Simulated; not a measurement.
# Scatterers in a linear Ag chain

Which defect blocks the current most, and in which spin?

Main program and level: unnamed code; DFT LDA, plane waves, PAW; relaxation of a chain's period, in the first sound run; inputs show where later runs differ.

## (1) The starting structure

The cell holds 1 atom: 1 Ag. Cell: a = 7.500 Å, b = 7.500 Å, c = 2.697 Å, α = 90.0°, β = 90.0°, γ = 90.0°. Vacuum lies along a and b. The structure's axis is c.

## (2) The relaxed wire

Band widths follow the bond lengths, so the chain is relaxed first. The atoms and the third cell vector are free; the box across stays fixed as vacuum. Moments are seeded so that a magnetic state can form if it lies lower. A Fermi-Dirac smearing is set since the result may be a metal. The pressure printed is a third of the stress's trace over the whole box, vacuum included; only the stress along the axis is relaxed.

input.yaml reads:

```yaml
crystal:
  lattice:
    - [7.5, 0.0, 0.0]
    - [0.0, 7.5, 0.0]
    - [0.0, 0.0, 2.697]
  atoms:
    - { symbol: Ag, position: [0.5, 0.5, 0.0], spin: 0.5 }
magnetization:
  spin_polarized: true
kpoints:
  mp_grid: { grid: [1, 1, 30] }
scf:
  occupations: { method: fermi_dirac, width: 0.05 }
hamiltonian:
  xc: lda
relax:
  cell: { fix: [a, b, alpha, beta, gamma] }
  max_steps: 60
```

Run with:

```sh
$ dft run input.yaml --threads 4 --pin off --max-ram 8192MiB --backend cpu --events-out ev --progress --plain --runs-dir out
```

Numbers of over 12 decimals in the logs are rounded to 6 here.

The program printed:

```text
Engine: dft, aarch64-unknown-linux-gnu
Pseudopotentials: kind: paw
Pseudopotential: Ag, paw, valence charge 19, recommended cutoff 420 eV (normal), Ag.paw
Functional definition: SPW92
  exchange = slater_x
  correlation = pw_c
Crystal: 1 atoms, lattice volume = 151.706 Å³
Basis set: ecut = 420 eV, 3017 PW (Γ)
Bands: 14, of which v1, the nominal top of the filled ones, is band 10 counted from 1 (9 counted from 0)
Symmetry: 16 space group operations
Space group: P4/mmm (ITA 123), of the structure as read, at distance tolerance 5.3e-5 Å
Magnetic group: BNS 123.339 (UNI 999), of the structure as read, at distance tolerance 5.3e-5 Å
k-points: 16 of 30
Non-local potential: Ag, projectors of the file, l = 0: 3, l = 1: 2, l = 2: 2, l = 3: 1
PAW form: soft (Blöchl's): semilocal exchange-correlation on the pseudo side does not see the compensation charge
PAW frozen core: Ag, regenerated for the run's functional, and the local potential with it (the file was generated under x = pbe(κ = 0.804, μ = 0.219515), c = pbe(β = 0.066725))
PAW one-centre angular grid: Ag, 590 points (default); XC on 64 Gauss nodes
Initial density: superposition of atomic densities (neutral atoms: chi_scale 0, normalization atom)
Starting moments: Σ|m| = 0.5 μB on 1 of 1 site
Initial wavefunctions: pseudopotential atomic-orbital guess
Functional: x = slater, c = lda
iter 1 solved again at ethr=7.70e-4 eV; its pass at ethr=3.10e-3 eV (dr2=1.46e-1 eV) is discarded
SCF iter   1: F=—  HF=-7456.080199 eV  |F-HF|=—  |Δ(HF+E_count)|=         —  Δρ=1.58e-2 (↑1.58e-2 ↓7.75e-3)  dr2=1.50e-1  dr2_m=1.80e-1  M=0.013 μB ∫|m|=0.036 μB  β_m=0.30  ethr=7.70e-4  ⟨swp⟩=1.0  Hψ=2907  notcnv=0
preconditioner: auto → Resta (q_TF=auto, 1.930 Å⁻¹)  ε∞=2.6  [insulator: Δε(μ)=0.206 eV  Ē_g=7.850 eV  σ=0.050 eV  W_gap=0.77  n_scr=20 (ndim 8)  ℏωp=10.0 eV  f_vac=0.721  D(μ)=0.31/eV (n_scr^D=0)  ε∞_Penn≈2.6  vacuum switching on, ρ_ref=4.5e-3 e/Å³]
spin=Collinear: Resta preconditioning applied to the charge; magnetization (m = ρ↑ − ρ↓) channel mixes plain (no charge-response kernel on spin).
SCF iter   2: F=—  HF=-7456.062843 eV  |F-HF|=—  |Δ(HF+E_count)|=   1.74e-2  Δρ=9.45e-3 (↑9.45e-3 ↓7.38e-3)  dr2=2.19e-2  dr2_m=9.35e-2  M=0.008 μB ∫|m|=0.026 μB  β_m=0.30  ethr=7.70e-4  ⟨swp⟩=2.3  Hψ=703  notcnv=0
SCF iter   3: F=—  HF=-7456.067465 eV  |F-HF|=—  |Δ(HF+E_count)|=   4.62e-3  Δρ=6.15e-3 (↑5.84e-3 ↓6.15e-3)  dr2=3.84e-3  dr2_m=4.83e-2  M=0.005 μB ∫|m|=0.019 μB  β_m=0.30  ethr=1.15e-4  ⟨swp⟩=2.2  Hψ=768  notcnv=0
SCF iter   4: F=—  HF=-7456.071369 eV  |F-HF|=—  |Δ(HF+E_count)|=   3.90e-3  Δρ=4.24e-3 (↑4.23e-3 ↓4.24e-3)  dr2=1.44e-4  dr2_m=2.49e-2  M=0.003 μB ∫|m|=0.015 μB  β_m=0.30  ethr=2.02e-5  ⟨swp⟩=2.0  Hψ=751  notcnv=0
SCF iter   5: F=—  HF=-7456.073826 eV  |F-HF|=—  |Δ(HF+E_count)|=   2.46e-3  Δρ=3.06e-3 (↑3.06e-3 ↓3.03e-3)  dr2=7.40e-5  dr2_m=1.29e-2  M=0.002 μB ∫|m|=0.011 μB  β_m=0.30  ethr=7.56e-7  ⟨swp⟩=2.0  Hψ=594  notcnv=0
SCF iter   6: F=—  HF=-7456.075083 eV  |F-HF|=—  |Δ(HF+E_count)|=   1.26e-3  Δρ=2.19e-3 (↑2.19e-3 ↓2.19e-3)  dr2=1.50e-6  dr2_m=6.67e-3  M=0.001 μB ∫|m|=0.008 μB  β_m=0.30  ethr=3.90e-7  ⟨swp⟩=2.3  Hψ=671  notcnv=0
SCF iter   7: F=—  HF=-7456.075728 eV  |F-HF|=—  |Δ(HF+E_count)|=   6.45e-4  Δρ=1.58e-3 (↑1.58e-3 ↓1.58e-3)  dr2=6.69e-7  dr2_m=3.46e-3  M=0.001 μB ∫|m|=0.006 μB  β_m=0.30  ethr=7.89e-9  ⟨swp⟩=3.2  Hψ=925  notcnv=0
Mixer restart at iter 7: flushing history
spin-set hold released at iteration 7 (site moments contracting): the magnetisation degrees of freedom join the quasi-Newton model from the next iteration; the mixer history was flushed
SCF iter   8: F=—  HF=-7456.076059 eV  |F-HF|=—  |Δ(HF+E_count)|=   3.31e-4  Δρ=1.14e-3 (↑1.14e-3 ↓1.13e-3)  dr2=3.77e-7  dr2_m=1.79e-3  M=0.001 μB ∫|m|=0.005 μB  β_m=0.65  ethr=3.52e-9  ⟨swp⟩=3.4  Hψ=949  notcnv=0
SCF iter   9: F=—  HF=-7456.076410 eV  |F-HF|=—  |Δ(HF+E_count)|=   3.51e-4  Δρ=1.37e-5 (↑1.25e-5 ↓1.37e-5)  dr2=1.87e-8  dr2_m=2.37e-7  M=-0.000 μB ∫|m|=0.000 μB  β_m=0.82  ethr=5.26e-10  ⟨swp⟩=3.0  Hψ=1909  notcnv=0
SCF iter  10: F=—  HF=-7456.076410 eV  |F-HF|=—  |Δ(HF+E_count)|=   3.97e-7  Δρ=5.37e-6 (↑5.37e-6 ↓3.09e-6)  dr2=1.07e-8  dr2_m=2.36e-8  M=-0.000 μB ∫|m|=0.000 μB  β_m=0.91  ethr=9.86e-11  ⟨swp⟩=3.6  Hψ=1268  notcnv=0
SCF iter  11: F=—  HF=-7456.076410 eV  |F-HF|=—  |Δ(HF+E_count)|=   4.53e-8  Δρ=2.91e-6 (↑2.18e-6 ↓2.91e-6)  dr2=3.23e-8  dr2_m=2.82e-10  M=-0.000 μB ∫|m|=0.000 μB  β_m=0.69  ethr=5.62e-11  ⟨swp⟩=3.5  Hψ=1256  notcnv=0
SCF iter  12: F=—  HF=-7456.076410 eV  |F-HF|=—  |Δ(HF+E_count)|=   9.74e-9  Δρ=1.55e-7 (↑1.55e-7 ↓1.01e-7)  dr2=3.80e-11  dr2_m=1.93e-11  M=-0.000 μB ∫|m|=0.000 μB  β_m=0.84  ethr=5.62e-11  ⟨swp⟩=3.4  Hψ=1213  notcnv=0
SCF iter  13: F=-7456.076410 eV  HF=-7456.076410 eV  |F-HF|=1.82e-12  |Δ(HF+E_count)|=  6.28e-11  Δρ=1.36e-8 (↑1.00e-8 ↓1.36e-8)  dr2=1.08e-12  dr2_m=8.64e-14  M=0.000 μB ∫|m|=0.000 μB  ethr=1.00e-12  ⟨swp⟩=2.0  Hψ=806  notcnv=0
WARN: the starting moments were not kept: the SCF closed with an absolute magnetisation of 8.9e-8 μB, where they sum to 0.5 μB in size (1 site). That is at most 0.1 of that sum. Measured as dr2_m measures the in/out step, that magnetisation stands 3.0e-15 eV from none, at or under the dr2_threshold of 1.0e-7 eV: it is no larger than a step whose dr2_m would equal this threshold. The system may hold no moment; this SC [...]
SCF 1 converged in 13 iterations: F = -7456.076410 eV  dr2 = 1.08e-12
  greatest PAW one-centre occupation: 1.002 electrons in one spin orbital (limit 2), on the Ag atom at site 0 (counted from 0), in its partial waves of l = 0
relax step   1: F+E_penalty+E_count = -7456.07641025 eV  Δ(F+E_penalty+E_count) = +0.000e0 eV  max|allowed force component| = 0.000e0 eV/Å  Δτ_max = 0.0000 Å  P = -0.700 GPa  Ω = 151.706 Å³  fix = [a, b, alpha, beta, gamma]  reactions: a -0.129, b -0.129 GPa  (13 SCF iters, dr2 threshold 1.00e-7 eV, accepted)
Crystal: 1 atoms, lattice volume = 146.841 Å³
Basis set: ecut = 420 eV, 2897 PW (Γ)
Initial density: handed on by an earlier stage of this run
Starting moments: Σ|m| = 0.5 μB on 1 of 1 site; this step starts from the density that it was given
Initial wavefunctions: those handed on with the density
iter 1 solved again at ethr=4.17e-6 eV; its pass at ethr=3.10e-3 eV (dr2=7.92e-4 eV) is discarded
SCF iter   1: F=—  HF=-7456.120402 eV  |F-HF|=—  |Δ(HF+E_count)|=         —  Δρ=6.81e-4 (↑6.81e-4 ↓2.96e-4)  dr2=8.58e-4  dr2_m=1.57e-4  M=0.000 μB ∫|m|=0.001 μB  β_m=0.30  ethr=4.17e-6  ⟨swp⟩=2.0  Hψ=3060  notcnv=0
[...]
SCF iter   3: F=—  HF=-7456.129035 eV  |F-HF|=—  |Δ(HF+E_count)|=   1.16e-5  Δρ=1.85e-4 (↑1.85e-4 ↓1.25e-4)  dr2=2.47e-5  dr2_m=2.03e-5  M=0.000 μB ∫|m|=0.001 μB  β_m=0.60  ethr=8.97e-7  ⟨swp⟩=2.2  Hψ=583  notcnv=0
SCF iter   4: F=—  HF=-7456.129047 eV  |F-HF|=—  |Δ(HF+E_count)|=   1.19e-5  Δρ=1.12e-5 (↑1.12e-5 ↓8.36e-6)  dr2=9.58e-7  dr2_m=4.61e-8  M=0.000 μB ∫|m|=0.000 μB  β_m=0.80  ethr=1.30e-7  ⟨swp⟩=2.2  Hψ=725  notcnv=0
iter 5 did not close the SCF: its close was put off for a magnetic moment that had not settled (scf_convergence_deferred on its scf_iter line)
SCF iter   5: F=-7456.129047 eV  HF=-7456.129047 eV  |F-HF|=8.86e-9  |Δ(HF+E_count)|=   1.91e-7  Δρ=3.12e-6 (↑2.33e-6 ↓3.12e-6)  dr2=4.12e-8  dr2_m=8.20e-10  M=-0.000 μB ∫|m|=0.000 μB  β_m=0.90  ethr=5.26e-10  ⟨swp⟩=4.0  Hψ=1361  notcnv=0
iter 6 did not close the SCF: its close was put off for a magnetic moment that had not settled (scf_convergence_deferred on its scf_iter line)
SCF iter   6: F=-7456.129047 eV  HF=-7456.129047 eV  |F-HF|=2.46e-10  |Δ(HF+E_count)|=   1.73e-8  Δρ=3.38e-7 (↑3.38e-7 ↓2.02e-7)  dr2=1.86e-10  dr2_m=4.46e-11  M=-0.000 μB ∫|m|=0.000 μB  β_m=0.95  ethr=2.17e-10  ⟨swp⟩=1.7  Hψ=1336  notcnv=0
SCF iter   7: F=-7456.129047 eV  HF=-7456.129047 eV  |F-HF|=5.46e-12  |Δ(HF+E_count)|=  2.12e-10  Δρ=3.47e-8 (↑2.51e-8 ↓3.47e-8)  dr2=1.34e-12  dr2_m=6.70e-13  M=-0.000 μB ∫|m|=0.000 μB  ethr=1.00e-12  ⟨swp⟩=1.0  Hψ=1170  notcnv=0
the starting moments were not kept: the SCF closed with an absolute magnetisation of 1.8e-7 μB, where they sum to 0.5 μB in size (1 site). That is at most 0.1 of that sum. Measured as dr2_m measures the in/out step, that magnetisation stands 1.3e-14 eV from none, at or under the dr2_threshold of 1.0e-7 eV: it is no larger than a step whose dr2_m would equal this threshold.
SCF 3 converged in 7 iterations: F = -7456.129047 eV  dr2 = 1.34e-12
relax step   3: F+E_penalty+E_count = -7456.12904711 eV  Δ(F+E_penalty+E_count) = -8.790e-3 eV  max|allowed force component| = 0.000e0 eV/Å  Δτ_max = 0.0000 Å  P = +0.107 GPa  Ω = 141.415 Å³  energy of the carried Pulay correction = +1.936e-4 eV  fix = [a, b, alpha, beta, gamma]  reactions: a -0.130, b -0.130 GPa  (7 SCF iters, dr2 threshold 1.00e-7 eV, accepted)
[...]
relax step   4: F+E_penalty+E_count = -7456.13209602 eV  Δ(F+E_penalty+E_count) = -3.049e-3 eV  max|allowed force component| = 0.000e0 eV/Å  Δτ_max = 0.0000 Å  P = -0.081 GPa  Ω = 143.102 Å³  energy of the carried Pulay correction = +1.611e-4 eV  fix = [a, b, alpha, beta, gamma]  reactions: a -0.130, b -0.130 GPa  (6 SCF iters, dr2 threshold 1.00e-7 eV, accepted)
Initial wavefunctions: pseudopotential atomic-orbital guess (no wavefunctions were taken with the density)
iter 1 solved again at ethr=2.75e-7 eV; its pass at ethr=3.10e-3 eV (dr2=5.22e-5 eV) is discarded
SCF iter   1: F=—  HF=-7456.131873 eV  |F-HF|=—  |Δ(HF+E_count)|=         —  Δρ=2.46e-5 (↑2.46e-5 ↓2.46e-5)  dr2=4.68e-7  dr2_m=5.03e-12  M=0.000 μB ∫|m|=0.000 μB  β_m=0.30  ethr=2.75e-7  ⟨swp⟩=3.0  Hψ=3546  notcnv=0
preconditioner: auto → Resta (q_TF=auto, 1.949 Å⁻¹)  ε∞=2.5  [insulator: Δε(μ)=0.358 eV  Ē_g=8.525 eV  σ=0.050 eV  W_gap=0.95  n_scr=20 (ndim 8)  ℏωp=10.3 eV  f_vac=0.732  D(μ)=0.14/eV (n_scr^D=0)  ε∞_Penn≈2.5  vacuum switching on, ρ_ref=5.3e-3 e/Å³]
spin=Collinear: Resta preconditioning applied to the charge; magnetization (m = ρ↑ − ρ↓) channel mixes plain (no charge-response kernel on spin).
SCF iter   2: F=—  HF=-7456.131881 eV  |F-HF|=—  |Δ(HF+E_count)|=   7.13e-6  Δρ=1.66e-5 (↑1.66e-5 ↓1.66e-5)  dr2=1.94e-7  dr2_m=2.82e-12  M=0.000 μB ∫|m|=0.000 μB  β_m=0.52  ethr=2.46e-9  ⟨swp⟩=2.6  Hψ=722  notcnv=0
SCF iter   3: F=—  HF=-7456.131881 eV  |F-HF|=—  |Δ(HF+E_count)|=   6.74e-8  Δρ=4.19e-6 (↑4.19e-6 ↓4.18e-6)  dr2=1.18e-8  dr2_m=3.11e-13  M=0.000 μB ∫|m|=0.000 μB  β_m=0.54  ethr=1.02e-9  ⟨swp⟩=2.0  Hψ=714  notcnv=0
SCF iter   4: F=—  HF=-7456.131881 eV  |F-HF|=—  |Δ(HF+E_count)|=   5.61e-9  Δρ=3.85e-7 (↑3.84e-7 ↓3.85e-7)  dr2=1.62e-10  dr2_m=1.56e-14  M=0.000 μB ∫|m|=0.000 μB  β_m=0.74  ethr=6.19e-11  ⟨swp⟩=2.0  Hψ=736  notcnv=0
SCF iter   5: F=-7456.131881 eV  HF=-7456.131881 eV  |F-HF|=1.82e-12  |Δ(HF+E_count)|=  6.73e-11  Δρ=2.03e-8 (↑1.97e-8 ↓2.03e-8)  dr2=6.55e-13  dr2_m=4.99e-16  M=0.000 μB ∫|m|=0.000 μB  ethr=1.00e-12  ⟨swp⟩=3.6  Hψ=1885  notcnv=0
the starting moments were not kept: the SCF closed with an absolute magnetisation of 5.7e-9 μB, where they sum to 0.5 μB in size (1 site). That is at most 0.1 of that sum. Measured as dr2_m measures the in/out step, that magnetisation stands 1.4e-17 eV from none, at or under the dr2_threshold of 1.0e-11 eV: it is no larger than a step whose dr2_m would equal this threshold.
SCF 5 converged in 5 iterations: F = -7456.131881 eV  dr2 = 6.55e-13
relax step   5: F+E_penalty+E_count = -7456.13188061 eV  Δ(F+E_penalty+E_count) = +2.154e-4 eV  max|allowed force component| = 0.000e0 eV/Å  Δτ_max = 0.0000 Å  P = -0.080 GPa  Ω = 143.102 Å³  fix = [a, b, alpha, beta, gamma]  reactions: a -0.130, b -0.130 GPa  stress off target by 1.86e-2 GPa on what of the cell is left free  SCF on the basis re-selected at this cell (its energy is not comparable with the rows above)  (5 SCF iters)
basis re-selected at this cell: Δ(F+E_penalty+E_count) = +2.154e-4 eV, ΔP = +0.001 GPa vs the last step (what re-selecting the basis moved, of the pressure what is left beyond the Pulay correction that the steps carried, after the strain that the cell walked since its last selection, with what the two solves' SCF thresholds leave and, on support functions, any second-order correction that the steps lacked; it is no measure of the basis error at this ecutwfc). The dense FFT grid was sized anew with the basis: this SCF ran on 54×54×18 points, the steps before it on 54×54×20, so part of this shift can come from that change (see relax.cell in the input reference). [rest of the remark cut]
SCF converged after 5 iterations
Magnetization: 0.0000 μB (9.5000 up, 9.5000 down)
Absolute magnetization: 0.0000 μB (∫|ρ↑−ρ↓|, with the PAW one-centre terms)
Spin contamination: 0.0000 ħ² per cell (⟨S²⟩ above its minimum at these occupations)
Per-site moments (μB) at R_I (Å): [(-1.1593683715379085e-9, 1.049414)]
Free energy (F): -7456.131881 eV
Harris-Foulkes:  -7456.131881 eV  (|F-HF|=1.82e-12)
Internal energy: -7456.130209 eV  (E = F + TS)
E sigma→0 (E₀):  -7456.131045 eV
Entropy (-TS):   -0.001671 eV (-1.671 meV/atom)
Fermi energy:    -2.930117 eV
--- Per-component energies (eV) ---
  E_band       = -587.114921
  E_kinetic    = 528.867679
  E_local      = -6273.860220  (includes V_loc(G=0)·N_el)
  E_nonlocal   = 88.576508
  E_hartree    = 2859.163376
  E_xc         = -181.036814
  E_vxc        = -231.151123  (∫ρ·V_xc dr)
  E_paw        = -3772.982172  (= ΣΔE_a)
  E_vpaw       = -417.874811  (= ΣTr[D̂ρ^β])
  E_aug_tail   = 0.000256  (compensation charges beyond the density's cutoff)
  E_ewald      = -705.583630
  E_core_change = 0.724807  (= ΣΔE_core)
  E_smearing   = -0.001671  (= −TS)
  E_closure    = -0.000000  (closes the sum)
  Σ components = -7456.131881   (vs F -7456.131881, Δ=0.00e0)
--- Forces (eV/Å), atoms counted from 1 ---
  atom   1  Ag    -0.00000000    -0.00000000     0.00000000
  max |Σ_I F_I| component: 5.05e-29 eV/Å
--- Stress (GPa, compression-positive) ---
       -0.129554      -0.000000       0.000000
       -0.000000      -0.129554      -0.000000
        0.000000      -0.000000       0.018643
  P = ⅓ Tr σ = -0.0802 GPa (-0.802 kbar)
--- Relaxed structure (4 steps of the walk, 4 accepted, 1 SCFs on fresh bases) ---
  F+E_penalty+E_count = -7456.13188061 eV   max|allowed force component| = 0.000e0 eV/Å   (the final SCF, on the basis selected at the relaxed cell)
  cell:  # Å, volume = 143.1020 Å³
    - [7.5, 0, 0]
    - [0, 7.5, 0]
    - [0, 0, 2.544035]
  atoms:
    - { symbol: Ag, position: [0.5, 0.5, 0.0] }
```

It took 5.4 s on 4 threads of Arm Neoverse V2, shared host; peak memory 0.36 GiB.

Relaxation path:

```
step  energy less that of the first step (eV)  largest force component (eV/Å)  pressure (GPa)  volume (Å³)
   1                                   0.0000                          0.0000           -0.70       151.71
   2                                  -0.0438                          0.0000           -0.41       146.84
   3                                  -0.0526                          0.0000            0.11       141.41
   4                                  -0.0557                          0.0000           -0.08       143.10
  5*                                  -0.0555                          0.0000           -0.08       143.10
```

Relaxation steps marked * repeat the geometry before them on a plane-wave basis chosen anew for their cell, so energy and pressure can jump there.

```
cell as run  before  after  change
      c (Å)   2.697  2.544  -5.7 %
```

Final coordinates:

```cif
data_structure
_symmetry_space_group_name_H-M 'P 1'
_symmetry_Int_Tables_number 1
_cell_length_a 7.5000
_cell_length_b 7.5000
_cell_length_c 2.5440
_cell_angle_alpha 90.000
_cell_angle_beta 90.000
_cell_angle_gamma 90.000
_cell_volume 143.10
loop_
_atom_site_label
_atom_site_type_symbol
_atom_site_fract_x
_atom_site_fract_y
_atom_site_fract_z
_atom_site_occupancy
Ag1 Ag 0.50000 0.50000 0.00000 1
```

This step gave:

| Quantity | Value |
| --- | --- |
| energy at zero smearing | -7456.1310 eV |
| cell length along the wire | 2.544 Å |

The cell's length comes to 2.544 Å with no moment.

(Continued in part 2 of 6.)

[Logs are printed without paths, hosts, clocks, repeated set-up lines and the standing remarks that a program may print on its own settings, such as how far it seeks lower states.]

[Hosts, paths, dates, database ids (printed as entryN), source tags and the programs' standing remarks are cut or masked in the printed files.]
